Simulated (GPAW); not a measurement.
Records of electronic-structure calculations.

**Work function of OH/W(110) at several levels**

The cell holds 6 atoms: 4 W, 1 O and 1 H. Cell: a = 2.737 Å, b = 2.737 Å, c = 27.383 Å, α = 90.0°, β = 90.0°, γ = 70.5°. Vacuum lies along c.

* method: GPAW, PAW setups; slab in vacuum (and 2 further levels or steps)
* program: GPAW 26.7.0
* settings of one run: mode pw, cutoff 500 eV, PBE, k mesh (12, 12), fermi-dirac smearing, smearing width 0.1 eV, nbands 160, dipole on, probe 6.8 Å
* cost: 10 runs, 4.5 h in all on 1 thread of Arm Neoverse V1, shared host (the runs of this entry)
* notes: The in-plane lattice was kept as typed, which isn’t the functional’s own and leaves some strain; spin-orbit coupling and temperature are left out.
* work function, upper and lower face: 2.017 and 4.904 eV
* dipole along the normal: 0.113 e Å

With plane waves and PBE the work function is 2.02 eV on the upper face and 4.90 eV on the lower. The two faces differ by 2.9 eV, the step that the slab's dipole makes (e p/(ε0 A) gives 2.9 eV), so the dipole layer is needed.

[Hosts, paths, dates, database ids (printed as entryN), source tags and the programs' standing remarks are cut or masked in the printed files.]
